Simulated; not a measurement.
# Relaxing HfO2, the end x = 0 of the monoclinic HfO2-TiO2 line (96 atoms)

Wanted: the relaxed structure of HfO2, the end x = 0 of the monoclinic HfO2-TiO2 line (96 atoms) and its electronic structure.

Method: Kohn-Sham DFT, PBE, PAW (set soft_2), plane waves.

Most raw output is cut from this account.

### 1. The starting structure

The cell holds 96 atoms: 32 Hf and 64 O. Cell: a = 10.280 Å, b = 10.380 Å, c = 10.640 Å, α = 90.0°, β = 99.6°, γ = 90.0°. It derives from HfO2 (monoclinic HfO2-TiO2), repeated 2×2×2. Monoclinic HfO2-TiO2: 96 atoms, 0 of 32 Hf sites given to Ti at random, cell and internal coordinates interpolated linearly between the end members (Vegard's rule); not relaxed, displaced by a Gaussian of 0.02 Å. Lattice constants are starting values near those of PBE.

Before any run, some limits are plain. The host structure and its lattice constant were typed by rule, without a check against the phase diagram. The levels lack spin–orbit coupling, which is large for the heavy elements here.

### 2. Single point at the start

A single point comes first, to see the forces before anything moves.

File input.yaml:

```yaml
crystal:
  lattice:
    - [10.28, 0.0, 0.0]
    - [0.0, 10.38, 0.0]
    - [-1.77442, 0.0, 10.491]
  atoms:
    - { symbol: Hf, position: [0.14074, 0.01867, 0.10299] }
    - { symbol: Hf, position: [0.35941, 0.27152, 0.14161] }
    - { symbol: Hf, position: [0.36575, 0.47868, 0.39661] }
    - { symbol: Hf, position: [0.13659, 0.23297, 0.35007] }
    - { symbol: O, position: [0.03675, 0.16526, 0.17566] }
    - { symbol: O, position: [0.46057, 0.41567, 0.07483] }
    - { symbol: O, position: [0.46272, 0.33512, 0.3244] }
    - { symbol: O, position: [0.03939, 0.08574, 0.42446] }
    - { symbol: O, position: [0.22621, 0.37768, 0.23977] }
    - { symbol: O, position: [0.27385, 0.12848, 0.01101] }
    - { symbol: O, position: [0.27393, 0.12024, 0.25869] }
    - { symbol: O, position: [0.22285, 0.36971, 0.48998] }
    - { symbol: Hf, position: [0.13612, 0.0203, 0.60716] }
    - { symbol: Hf, position: [0.3634, 0.26948, 0.64431] }
    - { symbol: Hf, position: [0.36081, 0.48341, 0.8961] }
    - { symbol: Hf, position: [0.1372, 0.23052, 0.858] }
    - { symbol: O, position: [0.03733, 0.16719, 0.67407] }
    - { symbol: O, position: [0.4622, 0.4138, 0.57583] }
    - { symbol: O, position: [0.46287, 0.33513, 0.8281] }
    - { symbol: O, position: [0.0391, 0.08455, 0.92519] }
    - { symbol: O, position: [0.2232, 0.38141, 0.74098] }
    - { symbol: O, position: [0.2749, 0.12994, 0.50986] }
    - { symbol: O, position: [0.27842, 0.12393, 0.76417] }
    - { symbol: O, position: [0.22162, 0.36822, 0.98904] }
    - { symbol: Hf, position: [0.13817, 0.52154, 0.1046] }
    - { symbol: Hf, position: [0.35859, 0.76926, 0.14758] }
    - { symbol: Hf, position: [0.36262, 0.98162, 0.39558] }
    - { symbol: Hf, position: [0.13749, 0.73051, 0.35478] }
    - { symbol: O, position: [0.03717, 0.66623, 0.17222] }
    - { symbol: O, position: [0.46411, 0.91623, 0.07865] }
    - { symbol: O, position: [0.46521, 0.83436, 0.32578] }
    - { symbol: O, position: [0.03578, 0.58482, 0.42365] }
    - { symbol: O, position: [0.22363, 0.87908, 0.23882] }
    - { symbol: O, position: [0.27726, 0.62814, 0.01233] }
    - { symbol: O, position: [0.27592, 0.62214, 0.25791] }
    - { symbol: O, position: [0.22452, 0.87243, 0.48818] }
    - { symbol: Hf, position: [0.13678, 0.51991, 0.60138] }
    - { symbol: Hf, position: [0.36258, 0.77148, 0.64436] }
    - { symbol: Hf, position: [0.36292, 0.97762, 0.89593] }
    - { symbol: Hf, position: [0.13474, 0.73231, 0.85478] }
    - { symbol: O, position: [0.03737, 0.66451, 0.67593] }
    - { symbol: O, position: [0.46723, 0.91242, 0.57886] }
    - { symbol: O, position: [0.46577, 0.83465, 0.82421] }
    - { symbol: O, position: [0.03848, 0.58365, 0.92235] }
    - { symbol: O, position: [0.22237, 0.88006, 0.74151] }
    - { symbol: O, position: [0.27391, 0.63, 0.50782] }
    - { symbol: O, position: [0.277, 0.62109, 0.75964] }
    - { symbol: O, position: [0.22455, 0.87267, 0.99143] }
    - { symbol: Hf, position: [0.63881, 0.02012, 0.10415] }
    - { symbol: Hf, position: [0.86368, 0.2703, 0.1473] }
    - { symbol: Hf, position: [0.86199, 0.47546, 0.39798] }
    - { symbol: Hf, position: [0.64197, 0.231, 0.35381] }
    - { symbol: O, position: [0.53674, 0.16577, 0.17353] }
    - { symbol: O, position: [0.96049, 0.415, 0.0746] }
    - { symbol: O, position: [0.96365, 0.33343, 0.32744] }
    - { symbol: O, position: [0.53673, 0.0859, 0.42391] }
    - { symbol: O, position: [0.72855, 0.37535, 0.23877] }
    - { symbol: O, position: [0.77717, 0.13387, 0.00953] }
    - { symbol: O, position: [0.77602, 0.12056, 0.26254] }
    - { symbol: O, position: [0.72384, 0.37231, 0.48939] }
    - { symbol: Hf, position: [0.63544, 0.02045, 0.60496] }
    - { symbol: Hf, position: [0.86456, 0.26964, 0.64482] }
    - { symbol: Hf, position: [0.86344, 0.48061, 0.89654] }
    - { symbol: Hf, position: [0.63773, 0.23239, 0.8547] }
    - { symbol: O, position: [0.54092, 0.16814, 0.67476] }
    - { symbol: O, position: [0.95997, 0.41716, 0.5773] }
    - { symbol: O, position: [0.96445, 0.33601, 0.82574] }
    - { symbol: O, position: [0.53925, 0.08292, 0.92723] }
    - { symbol: O, position: [0.72137, 0.37561, 0.73685] }
    - { symbol: O, position: [0.77441, 0.12684, 0.51373] }
    - { symbol: O, position: [0.77523, 0.11841, 0.76212] }
    - { symbol: O, position: [0.72365, 0.36862, 0.99167] }
    - { symbol: Hf, position: [0.63943, 0.51901, 0.10668] }
    - { symbol: Hf, position: [0.86267, 0.77297, 0.14696] }
    - { symbol: Hf, position: [0.86488, 0.98036, 0.39367] }
    - { symbol: Hf, position: [0.64245, 0.7291, 0.35362] }
    - { symbol: O, position: [0.53572, 0.66561, 0.17396] }
    - { symbol: O, position: [0.96398, 0.91727, 0.07992] }
    [... 12 atom lines left out ...]
    - { symbol: O, position: [0.96488, 0.83697, 0.82795] }
    - { symbol: O, position: [0.53844, 0.58231, 0.92185] }
    - { symbol: O, position: [0.72161, 0.88137, 0.73952] }
    - { symbol: O, position: [0.77808, 0.62749, 0.50917] }
    - { symbol: O, position: [0.77571, 0.62278, 0.76012] }
    - { symbol: O, position: [0.72497, 0.87103, 0.99034] }
kpoints:
  mp_grid: { grid: [2, 2, 2] }
hamiltonian:
  xc: pbe
scf:
  occupations: { method: fermi_dirac, width: 0.025 }
output:
  forces: true
```

Run with:

```console
> dft run input.yaml --threads 6 --pin off --max-ram 102400MiB --backend cuda --events-out ev --progress --plain --runs-dir out
```

It took 8.6 s on 1 × NVIDIA H100 80GB HBM3 with 6 threads of AMD EPYC 7R13 (Zen 3), shared host; peak memory 1.4 GiB.

That memory is the host's.

The program notes that it cut back its plan to fit the GPU's memory.

Read from the output:

```yaml
free_energy: -539572.5820 eV
free_energy_per_atom: -5620.5477 eV/atom
scf_cycles: 9
r_m_s_force_component: 0.4052 eV/Å
longest_force: 1.538 eV/Å
fermi_energy: 16 eV
```

The r.m.s. force component of 0.41 eV/Å sets the starting point.

Neighbours are counted within 2.82 Å (O-Hf).

Length of the force by element and coordination:

```csv
element,coordination,atoms,mean length of the force (eV/Å),spread,least,most
Hf,all,32,0.856,0.281,0.213,1.54
O,all,64,0.525,0.239,0.157,1.15
O,3,32,0.593,0.273,0.192,1.15
O,4,32,0.457,0.175,0.157,0.821
```

### 3. Cell and atoms relaxed

Cell and atoms are freed together, to release stress as well as forces.

input.yaml: that of step 2 with these lines changed.

```diff
@@ -15 +15,5 @@
   forces: true
+relax:
+  f_tol: 0.04
+  max_steps: 150
+  cell: {}
```

Run time: 74 s. Hardware: 1 × NVIDIA H100 80GB HBM3 with 6 threads; peak memory 1.4 GiB.

That memory is the host's.

The program notes that the band table was not solved further than the SCF left it.

Step by step:

```csv
step,energy less that of the first step (eV),largest force component (eV/Å),pressure (GPa),volume (Å³)
1,0.0000,1.3315,3.58,1119.46
2,-0.6411,0.7201,-0.83,1136.05
3,-1.0986,0.0869,0.13,1133.58
4,-1.0990,0.0089,0.02,1134.72
5,-1.0990,0.0012,0.00,1134.75
6*,-1.1777,0.0011,0.12,1134.75
7,-1.1749,0.0013,0.01,1135.38
8*,-1.1781,0.0013,0.01,1135.38
```

Relaxation steps marked * repeat the geometry before them on a plane-wave basis chosen anew for their cell, so energy and pressure can jump there.

```csv
cell as run,before,after,change
a (Å),10.280,10.322,+0.4 %
b (Å),10.380,10.424,+0.4 %
c (Å),10.640,10.704,+0.6 %
β (°),99.60,99.66,+0.1 %
volume (Å³/atom),11.66,11.83,+1.4 %
```

The atoms that moved most (Å, as changes of fractional coordinates times the final cell):

```csv
atom,dx,dy,dz,length
O65,-0.074,-0.038,-0.003,0.083
O66,0.070,-0.028,-0.014,0.076
O92,-0.054,0.037,0.027,0.071
O68,-0.053,0.031,-0.029,0.068
Hf4,0.006,-0.044,0.046,0.064
O58,-0.021,-0.053,0.025,0.062
O44,-0.053,0.023,0.022,0.062
O79,0.039,0.044,0.019,0.062
```

The relaxation changed the energy by -12.3 meV/atom, and atoms moved by 0.042 Å r.m.s., 0.083 Å at most.

### 4. Local order after relaxation

Bonds before and after, by the cutoffs listed below:

```csv
pair,bonds before,bonds after,mean before (Å),mean after (Å),spread before (Å),spread after (Å)
O-Hf,224,224,2.153,2.163,0.080,0.079
```

Density 9.85 g/cm³, 11.83 Å³ an atom.

Pair distribution functions g(r), in bins of 0.2 Å:

```csv
r (Å),total,O-O,O-Hf,Hf-Hf
2.00,1.46,0.00,3.28,0.00
2.20,3.23,0.00,7.27,0.00
2.40,0.00,0.00,0.00,0.00
2.60,1.38,3.11,0.00,0.00
2.80,1.00,2.25,0.00,0.00
3.00,1.05,2.37,0.00,0.00
3.20,0.29,0.66,0.00,0.00
3.40,0.67,0.00,0.00,6.02
3.60,0.97,1.08,0.54,2.24
3.80,1.31,0.98,1.97,0.00
4.00,1.75,1.74,1.32,3.54
4.20,0.86,0.79,1.16,0.00
4.40,1.07,0.26,2.15,0.00
4.60,0.86,0.42,1.35,0.68
4.80,0.88,1.08,0.91,0.00
5.00,0.57,0.14,1.14,0.00
5.20,1.05,1.58,0.26,2.09
5.40,1.50,2.17,0.95,0.97
5.60,0.85,1.01,0.90,0.00
5.80,1.29,1.04,1.25,2.48
6.00,0.53,0.49,0.59,0.40
6.20,0.94,1.38,0.55,0.73
6.40,1.00,1.38,0.52,1.39
6.60,1.12,0.41,1.63,1.94
6.80,1.01,1.23,0.91,0.61
7.00,0.97,0.29,1.75,0.59
7.20,0.57,0.68,0.54,0.27
7.40,1.52,1.61,1.17,2.58
```

Bonds by pair of elements; cutoffs follow the first minimum of g(r), held within bounds set by covalent radii, and pairs that aren't listed don't count as bonded:

```csv
pair A-B,cutoff (Å),bonds,mean length (Å),spread (Å),shortest (Å),B about A,A about B
O-Hf,2.82,224,2.16,0.079,2.05,3.5,7
```

How many atoms have how many bonded neighbours:

```csv
element,mean,3,4,7
Hf,7,0,0,32
O,3.5,32,32,0
```

Bond angles, per cent of each kind in bins of 5°:

```csv
angle (°),O-Hf-O,Hf-O-Hf
70–75,23.8,0.0
75–80,9.5,0.0
80–85,9.5,0.0
85–90,14.3,0.0
90–95,0.0,0.0
95–100,0.0,11.1
100–105,4.8,33.3
105–110,0.0,33.3
110–115,0.0,0.0
115–120,14.3,0.0
120–125,0.0,0.0
125–130,0.0,0.0
130–135,4.8,11.1
135–140,0.0,0.0
140–145,9.5,0.0
145–150,0.0,11.1
150–155,4.8,0.0
155–160,0.0,0.0
160–165,0.0,0.0
165–170,4.8,0.0
```

Bond angles (no mean is given where the spread exceeds 20°):

```csv
angle,count,mean (°),spread (°)
O-Hf-O,672,-,-
Hf-O-Hf,288,112,14.9
```

Bond length by coordination (bonds to H left out):

```csv
element,coordination,atoms,mean bond length (Å)
O,3,32,2.09
O,4,32,2.22
```

First main peaks of g(r), for some of the pairs, lie near 2.62 Å (O-O), 2.16 Å (O-Hf) and 3.46 Å (Hf-Hf). Counting bonds as in the table, all Hf atoms have 7 and 50 % of O atoms have 3 and as many 4 bonded neighbours. Bonds at O atoms with 3 neighbours average 2.09 Å, against 2.22 Å at those with 4.

### 5. Single point at the relaxed geometry

The electronic structure is read at the final geometry, in a run of its own.

File input.yaml:

```yaml
crystal:
  lattice:
    - [10.32208, 2.0e-05, -0.0071]
    - [2.0e-05, 10.42375, 2.0e-05]
    - [-1.78893, 1.0e-05, 10.55359]
  atoms:
    - { symbol: Hf, position: [0.13795, 0.02163, 0.10441] }
    - { symbol: Hf, position: [0.36221, 0.27163, 0.14605] }
    - { symbol: Hf, position: [0.36221, 0.47874, 0.39604] }
    - { symbol: Hf, position: [0.13796, 0.22874, 0.35442] }
    [... 86 atom lines left out ...]
    - { symbol: O, position: [0.96651, 0.83585, 0.82603] }
    - { symbol: O, position: [0.53367, 0.58585, 0.92445] }
    - { symbol: O, position: [0.72466, 0.87879, 0.73857] }
    - { symbol: O, position: [0.77551, 0.6288, 0.51191] }
    - { symbol: O, position: [0.77551, 0.62158, 0.76191] }
    - { symbol: O, position: [0.72466, 0.87158, 0.98857] }
kpoints:
  mp_grid: { grid: [2, 2, 2] }
hamiltonian:
  xc: pbe
scf:
  occupations: { method: fermi_dirac, width: 0.025 }
output:
  forces: true
  stress: true
  populations: true
  dos:
    method: { smearing: { sigma: 0.08 } }
    de: 0.05
    projected: { site_lists: { Hf: [Hf], O: [O] } }
  eigenvalues: true
  write_density: true
  write_potential: true
  volumetric_format: npy
```

Wall time 23 s (1 × NVIDIA H100 80GB HBM3 with 6 threads); peak memory 3.1 GiB.

That memory is the host's.

The program notes that the atoms just miss a symmetry operation.

The run gave:

- free energy: -539573.7600 eV
- free energy per atom: -5620.5600 eV/atom
- SCF cycles: 9
- pressure: 0.01229 GPa
- r.m.s. force component: 0.0007 eV/Å
- longest force: 0.00223 eV/Å
- Fermi energy: 15.72 eV
- gap (highest filled to lowest empty level): 4.04 eV
- spilling of the projection: 0.002505

Löwdin charges by element and coordination (they lack the spilled electrons, 0.032 e an atom on average):

```csv
element,coordination,atoms,mean charge (e),spread,least,most
Hf,all,32,1.44,0,1.44,1.44
O,all,64,-0.671,0.0231,-0.694,-0.648
O,3,32,-0.648,0,-0.648,-0.648
O,4,32,-0.694,0,-0.694,-0.694
```

States in the cell by windows of 1 eV, zero at the Fermi level; the larger projections on atomic orbitals stand beside the total:

```csv
from (eV),to (eV),total,O p,Hf d,Hf f
-14,-13,0.0,0.0,0.0,0.0
-13,-12,448.0,1.4,0.2,445.8
-12,-8,0.0,0.0,0.0,0.0
-8,-7,6.6,4.5,1.5,0.0
-7,-6,72.2,50.5,17.4,0.2
-6,-5,72.5,54.4,14.3,0.3
-5,-4,70.8,57.8,9.6,0.3
-4,-3,100.3,87.9,8.8,0.4
-3,-2,61.3,57.3,2.6,0.2
-2,-1,0.2,0.2,0.0,0.0
-1,1,0.0,0.0,0.0,0.0
1,2,0.1,0.0,0.1,0.0
2,3,32.8,3.8,27.3,0.0
3,4,63.9,7.5,52.2,0.0
4,5,64.1,7.7,48.5,0.0
```

Between -26 and -14 eV lie 128 more states.

The stored curve holds about 960 of the 1216 electrons; the rest, give or take the few that broadening carries across the Fermi level, lie in deeper levels below its range.

The levels nearest the highest filled one (over half full), pooled over k-points and spins:

```csv
level less the highest filled one (eV),occupation
-0.114,2
-0.114,2
-0.0847,2
-0.0408,2
-0.0407,2
0,2
4.04,0
4.14,0
4.14,0
4.26,0
4.26,0
4.27,0
```

Electrostatic potential energy in the ac plane at fractional y = 0.122, with atoms of O within 0.2 Å of it. With pseudopotentials it is smooth inside the atoms' cores, unlike the true potential.

Values in eV, 13 rows by 16 columns, each cell a mean:
```
 -8   3  15  10  -2  13  17  16  -8   3  15  10  -2  13  17  16
  0   7   8  12  16  16  17  16   0   7   8  12  16  16  17  16
 18  13  11   8 -14   3  18  19  18  13  11   8 -14   3  18  19
  5  10  15   6 -12   8  18  18   5  10  15   6 -12   8  18  18
 -5   4   7  12  16  17  17  16  -5   4   7  12  16  17  17  16
 17  10   7  10  -4   9  18  19  17  10   7  10  -4   9  18  19
 10  12  15   3 -21   3  18  19  10  12  15   3 -21   3  18  19
-15   0  11  13  15  16  16  14 -15   0  11  13  15  16  16  14
 15  11   8  12   6  13  18  19  15  11   8  12   6  13  18  19
 17  15  14   2 -25  -1  19  19  17  15  14   2 -25  -1  19  19
-10   3  12  12   8  16  17  16 -10   3  12  12   8  16  17  16
 10   8   4  11  14  16  18  18  10   8   4  11  14  16  18  18
 18  13  12   4 -22  -1  19  19  18  13  12   4 -22  -1  19  19
```
Columns run along a (10.3 Å; values clipped at the 3rd and 97th percentile), rows up along c (10.7 Å). Atoms in or near the plane, at fractional coordinates: O at (0.28, 0.01), O at (0.28, 0.26), O at (0.28, 0.51), O at (0.28, 0.76), O at (0.78, 0.01), O at (0.78, 0.26), O at (0.78, 0.51), O at (0.78, 0.76).

Valence density in the ac plane at fractional y = 0.122, with atoms of O within 0.2 Å of it. It is the smooth field of the valence electrons, not physical close to the nuclei.

Ten even steps from '0' (0.1 e/Å³) to '9' (6.6 e/Å³), each cell a mean:
```
12100014420000122100035300000
46300000000000264100000000001
33100000000000232100000000001
00000000000000000000000000000
00000013530000000000025410000
00000027951000000000159820000
12100014520000022000035310000
35200000000000244100000000001
22100000000000122100000000000
00000000000000000000000000000
00000013530000000000024410000
00000027951000000000159820000
12100014420000122100035300000
46300000000000264100000000001
33100000000000232100000000001
00000000000000000000000000000
00000013530000000000025410000
00000027951000000000159820000
12100014520000022000035310000
35200000000000244100000000001
22100000000000122100000000000
00000000000000000000000000000
00000013530000000000024410000
00000027951000000000159820000
```
Columns run along a (10.3 Å), rows up along c (10.7 Å). Atoms in or near the plane, at fractional coordinates: O at (0.28, 0.01), O at (0.28, 0.26), O at (0.28, 0.51), O at (0.28, 0.76), O at (0.78, 0.01), O at (0.78, 0.26), O at (0.78, 0.51), O at (0.78, 0.76).

Mean Löwdin charges: Hf +1.44, O -0.67 e. The largest share in the top eV of filled states is O p (94 % of the projected weight), and in the lowest eV of empty states Hf d (85 % of the projected weight).

Local excerpt of 13 atoms (numbers count through the whole input) about O91, picked at random; x, y, z are measured from there.

```csv
atom,x,y,z,distance (Å),bonds,Löwdin charge (e)
O91,0.00,0.00,0.00,0.00,3,-0.65
Hf87,-1.20,1.49,0.74,2.05,7,1.44
Hf40,1.72,-1.12,0.30,2.07,7,1.44
Hf86,-0.75,-0.67,-1.90,2.15,7,1.44
O93,-2.34,0.45,-0.92,2.55,4,-0.69
O41,0.96,-1.79,-1.60,2.58,3,-0.65
O78,-0.45,0.82,2.64,2.80,3,-0.65
O90,0.45,0.82,-2.64,2.80,3,-0.65
O44,0.52,-2.61,1.04,2.85,3,-0.65
O20,0.52,2.61,1.04,2.85,3,-0.65
O48,2.37,0.37,1.71,2.95,4,-0.69
O95,-1.86,-2.23,-0.68,2.98,4,-0.69
O45,2.82,0.45,-0.92,3.00,4,-0.69
```

The column of bonds counts only the pairs O-Hf within 2.82 Å; other neighbours, such as metal atoms beside each other in a compound, aren't counted, and periodic images can show an atom twice.

### 6. K-mesh 3×3×2

Large cells are often run on few k-points; this run checks whether the reference had enough.

input.yaml: that of step 5 with these lines changed.

```diff
@@ -8,3 +8,3 @@
 kpoints:
-  mp_grid: { grid: [2, 2, 2] }
+  mp_grid: { grid: [3, 3, 2] }
 hamiltonian:
@@ -22,4 +22 @@
   eigenvalues: true
-  write_density: true
-  write_potential: true
-  volumetric_format: npy
```

Run time: 24 s. Hardware: 1 × NVIDIA H100 80GB HBM3 with 6 threads; peak memory 3.1 GiB; 32 s of CPU time.

That memory is the host's.

Geometry and reference: those of the single point at the relaxed geometry.

Forces differ from those of the single point at the relaxed geometry by 0.041 meV/Å r.m.s.

### 7. Coarser k-mesh (Γ alone)

 Besides, the k-mesh goes from 2×2×2 to 1×1×1.

input.yaml: that of step 6 with these lines changed.

```diff
@@ -8,3 +8,3 @@
 kpoints:
-  mp_grid: { grid: [3, 3, 2] }
+  mp_grid: { grid: [1, 1, 1] }
 hamiltonian:
```

It took 6.5 s on 1 × NVIDIA H100 80GB HBM3 with 6 threads; peak memory 1.2 GiB.

That memory is the host's; the program planned up to 4.7 GiB on the GPU.

Geometry and reference: those of the single point at the relaxed geometry.

Forces differ from those of the single point at the relaxed geometry by 5.5 meV/Å r.m.s.; the energy by +2.9 meV/atom and the pressure by +0.025 GPa.

(Part 1 of 2 ends here.)

[Logs are printed without paths, hosts, clocks, repeated set-up lines and the standing remarks that a program may print on its own settings, such as how far it seeks lower states.]

[Hosts, paths, dates, database ids (printed as entryN), source tags and the programs' standing remarks are cut or masked in the printed files.]
